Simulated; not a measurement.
**Li2PdSeO (built on the sites of a database entry of Li2PdO2): cost and accuracy of phonon frequencies**

Aim: how much do the phonons of Li2PdSeO (built on the sites of a database entry of Li2PdO2) hang on the functional and the potentials, and what does each cost?

Method: DFT PBEsol, scalar-relativistic, plane waves, PAW, in the first sound run; inputs show where later runs differ.

The structure was built from a prototype and need not be the compound's stable phase.

## (1) Starting point

The structure is orthorhombic, space group Imm2 (No. 44). The conventional cell has a = 3.119 Å, b = 3.920 Å, c = 9.805 Å, α = 90.00°, β = 90.00°, γ = 90.00°. Nearest to Li lie 2 Se at 1.97 Å and 2 O at 2.16 Å. Li has 2 O at 1.97 Å and 2 Se at 2.16 Å nearest. Nearest to Pd lie 2 Se at 2.10 Å and 2 O at 2.10 Å. Nearest to Se lie 4 Li at 1.97 to 2.16 Å and 2 Pd at 2.10 Å. Nearest to O lie 4 Li at 1.97 to 2.16 Å and 2 Pd at 2.10 Å. Farther neighbours and most contacts between anions are not listed.

Structure file:

```cif
data_structure
_symmetry_space_group_name_H-M 'P 1'
_symmetry_Int_Tables_number 1
_cell_length_a 5.5054
_cell_length_b 5.5054
_cell_length_c 5.5054
_cell_angle_alpha 147.095
_cell_angle_beta 138.284
_cell_angle_gamma 54.125
_cell_volume 59.94
loop_
_atom_site_label
_atom_site_type_symbol
_atom_site_fract_x
_atom_site_fract_y
_atom_site_fract_z
_atom_site_occupancy
Li1 Li 0.26500 0.26500 0.00000 1
Li2 Li 0.73500 0.73500 0.00000 1
Pd3 Pd 0.00000 0.00000 0.00000 1
Se4 Se 0.14300 0.64300 0.50000 1
O5 O 0.85700 0.35700 0.50000 1
```

## (2) Coarse relaxation

The start is far from rest, so a relaxation with loose tolerances brings it close first.

Input file input.yaml:

```yaml
crystal:
  lattice:
    - [-1.55925, 1.9602, 4.90261]
    - [1.55925, -1.9602, 4.90261]
    - [1.55925, 1.9602, -4.90261]
  atoms:
    - { symbol: Li, position: [0.265, 0.265, 0.0] }
    - { symbol: Li, position: [0.735, 0.735, 0.0] }
    - { symbol: Pd, position: [0.0, 0.0, 0.0] }
    - { symbol: Se, position: [0.143, 0.643, 0.5] }
    - { symbol: O, position: [0.857, 0.357, 0.5] }
kpoints:
  mp_grid: { grid: [8, 8, 8] }
hamiltonian:
  xc: pbesol
scf:
  occupations: { method: gaussian, width: 0.1 }
output:
  forces: true
  stress: true
  eigenvalues: true
relax:
  adjacent_minimum: "off"
  f_tol: 0.05
  max_steps: 80
  cell: { stress_tol: 0.5 }
```

The run is started by

```console
> dft run input.yaml --threads 8 --pin off --max-ram 14336MiB --backend cpu --events-out ev --progress --plain --runs-dir out
```

Numbers of over 12 decimals in the logs are rounded to 6 here.

Output:

```text
The last accepted step is kept in <dir> (removed where the run ends without a failure and the disk answers)
[...]
cell:  # Å, volume = 73.8251 Å³
    - [-1.603284, 1.982851, 5.805551]
    - [1.603284, -1.982851, 5.805551]
    - [1.603284, 1.982851, -5.805551]
  atoms:
    - { symbol: Li, position: [0.359661, 0.359661, 2.2804601587500326e-17] }
    - { symbol: Li, position: [0.735401, 0.735401, 1.9811775220508954e-17] }
    - { symbol: Pd, position: [-0.038581, -0.038581, -6.392979128929228e-18] }
    - { symbol: Se, position: [0.109340, 0.609340, 0.500000] }
    - { symbol: O, position: [0.834179, 0.334179, 0.5] }
[key lines of the parts left out:]
SCF converged after 6 iterations
Free energy (F): -13300.283665 eV
Fermi energy:    8.024395 eV
P = ⅓ Tr σ = -0.0034 GPa (-0.034 kbar)
```

Elapsed: 31 s, on 8 threads of Arm Neoverse V2, shared host; peak memory 0.6 GiB.

Step by step:

| step | energy less that of the first step (eV) | largest force component (eV/Å) | pressure (GPa) | volume (Å³) |
| --- | --- | --- | --- | --- |
| 1 | 0.0000 | 6.4915 | 40.85 | 59.94 |
| 2 | -2.0526 | 3.1880 | 13.14 | 66.46 |
| 3 | -2.9439 | 1.6590 | 3.51 | 71.38 |
| 4 | -3.3122 | 0.7669 | 2.54 | 70.72 |
| 5 | -3.4763 | 0.3609 | -0.41 | 72.65 |
| 6 | -3.5326 | 0.1331 | 0.43 | 71.84 |
| 7 | -3.5439 | 0.1006 | 0.09 | 72.17 |
| 8 | -3.5449 | 0.0488 | 0.21 | 72.34 |
| 9* | -3.6128 | 0.0631 | 1.42 | 72.34 |
| 10 | -3.6253 | 0.0323 | 0.08 | 73.70 |
| 11 | -3.6275 | 0.0522 | 0.15 | 73.79 |
| 12 | -3.6277 | 0.0122 | -0.01 | 73.83 |
| 13* | -3.6304 | 0.0123 | 0.00 | 73.83 |

Relaxation steps marked * repeat the geometry before them on a plane-wave basis chosen anew for their cell, so energy and pressure can jump there.

Forces are held to the 4 operations that the run works with; a distortion that breaks them can't arise in this run.

| cell as run | before | after | change |
| --- | --- | --- | --- |
| a (Å) | 5.505 | 6.341 | +15.2 % |
| b (Å) | 5.505 | 6.341 | +15.2 % |
| c (Å) | 5.505 | 6.341 | +15.2 % |
| α (°) | 147.09 | 150.71 | +2.5 % |
| β (°) | 138.28 | 143.55 | +3.8 % |
| γ (°) | 54.12 | 47.42 | -12.4 % |
| volume (Å³/atom) | 11.99 | 14.77 | +23.2 % |

The atoms that moved most (Å, as changes of fractional coordinates times the final cell):

| atom | dx | dy | dz | length |
| --- | --- | --- | --- | --- |
| Li1 | 0.000 | 0.000 | 1.099 | 1.099 |
| Pd3 | 0.000 | 0.000 | -0.448 | 0.448 |
| Se4 | 0.000 | 0.000 | -0.391 | 0.391 |
| O5 | 0.000 | 0.000 | -0.265 | 0.265 |

Numbers from this step:

```yaml
pressure: -0.003420 GPa
volume_per_atom: 14.77 Å³
gap_on_the_k_mesh: 0.1004 eV
direct_gap_on_mesh: 0.5019 eV
```

In this step the volume went from 11.99 to 14.77 Å³/atom.

## (3) Bringing the structure to rest

Harmonic phonons are second derivatives at a point where the forces vanish, and they are wanted at zero stress, so atoms and cell are relaxed first.

Input file input.yaml:

```yaml
crystal:
  lattice:
    - [-1.6032840828, 1.9828509616, 5.8055507648]
    - [1.6032840828, -1.9828509616, 5.8055507648]
    - [1.6032840828, 1.9828509616, -5.8055507648]
  atoms:
    - { symbol: Li, position: [0.3596611096, 0.3596611096, 0.0] }
    - { symbol: Li, position: [0.7354009998, 0.7354009998, 0.0] }
    - { symbol: Pd, position: [-0.038581177, -0.038581177, 0.0] }
    - { symbol: Se, position: [0.10934033, 0.60934033, 0.5] }
    - { symbol: O, position: [0.8341787376, 0.3341787376, 0.5] }
kpoints:
  mp_grid: { grid: [12, 12, 12] }
hamiltonian:
  xc: pbesol
scf:
  occupations: { method: gaussian, width: 0.01 }
output:
  forces: true
  stress: true
  eigenvalues: true
  write_density: true
  write_potential: true
  elf: true
  volumetric_format: npy
relax:
  adjacent_minimum: "off"
  f_tol: 0.005
  max_steps: 80
  cell: { stress_tol: 0.05 }
```

Output:

```text
[...]
Crystal: 5 atoms, lattice volume = 73.825 Å³
Basis set: ecut = 420 eV, 1465 PW (Γ), FFT grids on a1−a2, a2, a2+a3, exchange–correlation on 72×90×48 points (8 copies of the dense FFT grid, shifted against one another)
Bands: 28, of which v1, the nominal top of the filled ones, is band 23 counted from 1 (22 counted from 0)
Symmetry: 4 space group operations
[...]
k-points: 280 of 1728 (time reversal used)
[...]
SCF iter   1: F=—  HF=-13300.297068 eV  |F-HF|=—  |Δ(HF+E_count)|=         —  Δρ=1.02e-2  dr2=7.16e-2  ethr=1.77e-3  ⟨swp⟩=6.1  Hψ=33295  notcnv=0
[...]
SCF iter   8: F=-13300.283367 eV  HF=-13300.283367 eV  |F-HF|=8.20e-10  |Δ(HF+E_count)|=   1.49e-7  Δρ=5.90e-6  dr2=3.59e-8  ethr=2.17e-10  ⟨swp⟩=11.9  Hψ=53882  notcnv=0
SCF 1 converged in 8 iterations: F = -13300.283367 eV  dr2 = 3.59e-8
  Residual-converged pass: ⟨swp⟩=1.0  Hψ=8963  notcnv=0  max |occ|·‖R‖ = 7.1e-9 eV (tolerance 1.0e-8 eV)  dr2=3.59e-8  dr2_onsite=2.96e-9  max |Δocc| = 4.2e-25
[...]
relax step   1: F+E_penalty+E_count = -13300.28336651 eV  Δ(F+E_penalty+E_count) = +0.000e0 eV  max|allowed force component| = 1.166e-2 eV/Å  Δτ_max = 0.0000 Å  P = -0.011 GPa  Ω = 73.825 Å³  (8 SCF iters, dr2 threshold 1.00e-7 eV, accepted)
Crystal: 5 atoms, lattice volume = 73.842 Å³
[...]
SCF iter   6: F=-13300.283369 eV  HF=-13300.283369 eV  |F-HF|=4.73e-11  |Δ(HF+E_count)|=  2.55e-11  Δρ=1.25e-6  dr2=2.15e-9  ethr=1.86e-11  ⟨swp⟩=6.7  Hψ=38143  notcnv=0
SCF 2 converged in 6 iterations: F = -13300.283369 eV  dr2 = 2.15e-9
relax step   2: F+E_penalty+E_count = -13300.28336940 eV  Δ(F+E_penalty+E_count) = -2.889e-6 eV  max|allowed force component| = 1.659e-3 eV/Å  Δτ_max = 0.0009 Å  P = +0.001 GPa  Ω = 73.842 Å³  energy of the carried Pulay correction = -2.070e-5 eV  (6 SCF iters, dr2 threshold 8.53e-9 eV, accepted)
[...]
SCF iter   1: F=—  HF=-13300.283388 eV  |F-HF|=—  |Δ(HF+E_count)|=         —  Δρ=3.45e-6  dr2=3.25e-9  ethr=4.13e-7  ⟨swp⟩=3.0  Hψ=51058  notcnv=0
eigensolver tolerance schedule: the retry pair's looser diagonalisation over-reported the residual by 58453.66 of it (diagonalisation noise at an unbounded share of the residual, at the tolerance the schedule requests for it); recorded, not acted on — ethr = c·dr2/N_el stays at c = 1.0e-1
[...]
SCF iter   2: F=—  HF=-13300.283389 eV  |F-HF|=—  |Δ(HF+E_count)|=   1.25e-6  Δρ=1.76e-6  dr2=1.67e-9  ethr=7.06e-12  ⟨swp⟩=3.0  Hψ=17691  notcnv=0
[...]
SCF iter   5: F=-13300.283389 eV  HF=-13300.283389 eV  |F-HF|=1.09e-11  |Δ(HF+E_count)|=  3.64e-11  Δρ=2.01e-7  dr2=3.97e-11  ethr=1.00e-12  ⟨swp⟩=4.1  Hψ=38492  notcnv=0
SCF 3 converged in 5 iterations: F = -13300.283389 eV  dr2 = 3.97e-11
relax step   3: F+E_penalty+E_count = -13300.28338936 eV  Δ(F+E_penalty+E_count) = -1.997e-5 eV  max|allowed force component| = 1.672e-3 eV/Å  Δτ_max = 0.0000 Å  P = +0.002 GPa  Ω = 73.842 Å³  stress off target by 1.92e-2 GPa  SCF on the basis re-selected at this cell (its energy is not comparable with the rows above)  (5 SCF iters)
[...]
SCF converged after 5 iterations
Free energy (F): -13300.283389 eV
[...]
Internal energy: -13300.283389 eV  (E = F + TS)
E sigma→0 (E₀):  -13300.283389 eV
Fermi energy:    8.008190 eV
[...]
--- Forces (eV/Å), atoms counted from 1 ---
  atom   1  Li     0.00000000     0.00000000    -0.00148650
  atom   2  Li     0.00000000     0.00000000    -0.00096694
  atom   3  Pd     0.00000000     0.00000000     0.00034260
  atom   4  Se     0.00000000     0.00000000     0.00044122
  atom   5  O      0.00000000     0.00000000     0.00167200
  max |Σ_I F_I| component: 2.39e-6 eV/Å
--- Stress (GPa, compression-positive) ---
       -0.009909       0.000000       0.000000
        0.000000      -0.004647       0.000000
        0.000000       0.000000       0.019159
  P = ⅓ Tr σ = 0.0015 GPa (0.015 kbar)
--- Band table (eV; the first three rows and the last of 280) ---
  k-point 0: bands = [... 19 lower, 5.8326, 5.9975, 6.1905, 7.3640, 9.6598, 10.0575, 12.4689, 14.8894, ... 1 higher]
  k-point 1: bands = [... 19 lower, 5.6767, 6.0003, 6.4589, 7.3066, 9.6279, 9.9741, 12.8585, 14.5109, ... 1 higher]
  k-point 2: bands = [... 19 lower, 5.6614, 6.1817, 6.5364, 7.1786, 9.1278, 10.4861, 13.4298, 14.2564, ... 1 higher]
  k-point 279: bands = [... 19 lower, 5.6371, 5.8329, 5.9514, 7.7432, 10.4171, 11.6755, 12.5144, 13.3978, ... 1 higher]
--- Relaxed structure (2 steps of the walk, 2 accepted, 1 SCFs on fresh bases) ---
[...]
cell:  # Å, volume = 73.8421 Å³
    - [-1.602701, 1.982843, 5.809025]
    - [1.602701, -1.982843, 5.809025]
    - [1.602701, 1.982843, -5.809025]
  atoms:
    - { symbol: Li, position: [0.359593, 0.359593, 0] }
    - { symbol: Li, position: [0.735454, 0.735454, 0] }
    - { symbol: Pd, position: [-0.038567, -0.038567, 0] }
    - { symbol: Se, position: [0.109262, 0.609262, 0.5] }
    - { symbol: O, position: [0.834257, 0.334257, 0.500000] }
```

Wall time 24 s (8 threads); peak memory 0.83 GiB.

Little changed from the start: no atom moved by 0.005 Å and no cell edge by 0.1 %.

This step gave:

```yaml
pressure: 0.001534 GPa
gap_on_the_k_mesh: 0.1045 eV
direct_gap_on_mesh: 0.4562 eV
```

Valence density in the ab plane of the cell as run, not the conventional one, at fractional z = 0.000, with atoms of Li and Pd within 0.2 Å of it. It is the smooth field of the valence electrons, not physical close to the nuclei.

Ten steps, logarithmic in the rise over the least value, from '0' (0 e/Å³) to '9' (14 e/Å³), each cell a mean:
```
974221110000113799
985322111000111479
886321111013421147
565321111114773113
233211111102787211
111110000000377411
111100000000024300
011000000000001000
000010000000011000
000035300000011110
000037850000011111
100005883000011111
100001575000011121
110000033100112222
110000000001123332
211000000011135654
421110000011136887
842111100001125899
```
Columns run along a (6.3 Å), rows up along b (6.3 Å). Atoms in or near the plane, at fractional coordinates: Li at (0.36, 0.36), Li at (0.74, 0.74), Pd at (0.96, 0.96).

ELF in the ab plane of the cell as run, not the conventional one, at fractional z = 0.000, with atoms of Li and Pd within 0.2 Å of it. It is the smooth field of the valence electrons, not physical close to the nuclei.

Values, 10 rows by 16 columns, each cell a mean:
```
0.43 0.47 0.29 0.35 0.51 0.61 0.60 0.36 0.08 0.05 0.11 0.12 0.14 0.34 0.51 0.38
0.47 0.52 0.41 0.26 0.37 0.57 0.70 0.70 0.32 0.07 0.40 0.41 0.14 0.10 0.24 0.41
0.20 0.26 0.30 0.25 0.21 0.28 0.44 0.53 0.43 0.12 0.32 0.88 0.85 0.25 0.08 0.15
0.25 0.22 0.17 0.17 0.15 0.13 0.13 0.16 0.15 0.11 0.07 0.17 0.46 0.40 0.06 0.13
0.15 0.24 0.15 0.06 0.06 0.04 0.04 0.04 0.04 0.06 0.15 0.30 0.34 0.24 0.11 0.06
0.12 0.08 0.07 0.07 0.53 0.68 0.32 0.03 0.03 0.06 0.15 0.38 0.62 0.72 0.62 0.36
0.35 0.14 0.05 0.02 0.23 0.83 0.95 0.45 0.02 0.08 0.13 0.22 0.39 0.58 0.65 0.58
0.35 0.19 0.09 0.04 0.03 0.08 0.28 0.28 0.04 0.08 0.17 0.22 0.24 0.29 0.40 0.45
0.26 0.20 0.14 0.11 0.09 0.06 0.04 0.08 0.15 0.19 0.17 0.22 0.37 0.43 0.37 0.31
0.44 0.26 0.24 0.29 0.32 0.30 0.17 0.08 0.15 0.26 0.24 0.16 0.29 0.51 0.46 0.47
```
Columns run along a (6.3 Å), rows up along b (6.3 Å). Atoms in or near the plane, at fractional coordinates: Li at (0.36, 0.36), Li at (0.74, 0.74), Pd at (0.96, 0.96).

Electrostatic potential energy in the ab plane of the cell as run, not the conventional one, at fractional z = 0.000, with atoms of Li and Pd within 0.2 Å of it. With pseudopotentials it is smooth inside the atoms' cores, unlike the true potential.

Values in eV, 10 rows by 16 columns, each cell a mean:
```
-40 -28  -1   8   8   9  10  10   9   7   7   9   7  -8 -33 -40
-31 -30 -11   6   9   9  10  10   9   2 -10  -9   1   7   1 -17
  4   0   2   7  10  11  11  11  11   7  -6 -24 -23  -5   7   8
 10  10   9   9  10  11  12  12  12  12   9   1 -10 -10   2   9
 10  10   8   6   4   7  10  11  12  12  12  11   9   7   7   9
 11  10   9   1 -13 -17  -5   6  10  12  12  12  11  10  10  10
 10  11  10   8  -3 -21 -25 -10   6  10  11  11  11  10   9   9
  9  10  11  11   9   4  -4  -6   3   8  10   9   8   8   8   8
  7   9  10  11  11  10   9   8   8   9   9   7  -3 -14 -12  -1
-19   2   9   9  10  10  11  11  10  10  10   8  -4 -31 -40 -37
```
Columns run along a (6.3 Å; values clipped at the 3rd and 97th percentile), rows up along b (6.3 Å). Atoms in or near the plane, at fractional coordinates: Li at (0.36, 0.36), Li at (0.74, 0.74), Pd at (0.96, 0.96).

In this step the volume went from 14.77 to 14.77 Å³/atom.

## (4) Relaxing to small forces for the phonons

Phonons need a cell at rest on their own settings, so the relaxation is repeated with tight tolerances on forces and stress, using the mesh and the filling of the phonon run that follows.

Input file input.yaml:

```yaml
crystal:
  lattice:
    - [-1.6027012064, 1.9828428766, 5.8090253867]
    - [1.6027012064, -1.9828428766, 5.8090253867]
    - [1.6027012064, 1.9828428766, -5.8090253867]
  atoms:
    - { symbol: Li, position: [0.3595934726, 0.3595934726, 0.0] }
    - { symbol: Li, position: [0.7354539111, 0.7354539111, 0.0] }
    - { symbol: Pd, position: [-0.0385668272, -0.0385668272, 0.0] }
    - { symbol: Se, position: [0.1092620476, 0.6092620476, 0.5] }
    - { symbol: O, position: [0.8342573959, 0.3342573959, 0.5] }
kpoints:
  mp_grid: { grid: [12, 12, 12] }
hamiltonian:
  xc: pbesol
scf:
  occupations: { method: gaussian, width: 0.01 }
output:
  forces: true
  stress: true
  eigenvalues: true
relax:
  adjacent_minimum: "off"
  f_tol: 0.001
  max_steps: 60
  cell: { stress_tol: 0.01 }
```

Output:

```text
[...]
Crystal: 5 atoms, lattice volume = 73.842 Å³
Basis set: ecut = 420 eV, 1465 PW (Γ), FFT grids on a1+a3, a2+a3, a3, exchange–correlation on 54×48×90 points (8 copies of the dense FFT grid, shifted against one another)
Bands: 28, of which v1, the nominal top of the filled ones, is band 23 counted from 1 (22 counted from 0)
Symmetry: 4 space group operations
[...]
cell:  # Å, volume = 73.8395 Å³
    - [-1.602219, 1.982518, 5.811520]
    - [1.602219, -1.982518, 5.811520]
    - [1.602219, 1.982518, -5.811520]
  atoms:
    - { symbol: Li, position: [0.359513, 0.359513, 0.0] }
    - { symbol: Li, position: [0.735469, 0.735469, 0.0] }
    - { symbol: Pd, position: [-0.038539, -0.038539, 0.0] }
    - { symbol: Se, position: [0.109272, 0.609272, 0.500000] }
    - { symbol: O, position: [0.834285, 0.334285, 0.500000] }
[key lines of the parts left out:]
SCF converged after 7 iterations
Free energy (F): -13300.283387 eV
Fermi energy:    8.009039 eV
P = ⅓ Tr σ = -0.0004 GPa (-0.004 kbar)
```

Elapsed: 39 s, on 8 threads; peak memory 0.82 GiB.

Little changed from the start: no atom moved by 0.005 Å and no cell edge by 0.1 %.

This step gave:

| Property | Result |
| --- | --- |
| pressure | -4.24e-4 GPa |
| gap on the k-mesh | 0.1028 eV |
| direct gap on mesh | 0.4547 eV |

The largest force component left is 0.55 meV/Å and the pressure is 0.000 GPa, within the tolerances set. The cell now holds 14.77 Å³/atom.

(Continued in part 2 of 4.)

[Logs are printed without paths, hosts, clocks, repeated set-up lines and the standing remarks that a program may print on its own settings, such as how far it seeks lower states.]

[Hosts, paths, dates, database ids (printed as entryN), source tags and the programs' standing remarks are cut or masked in the printed files.]
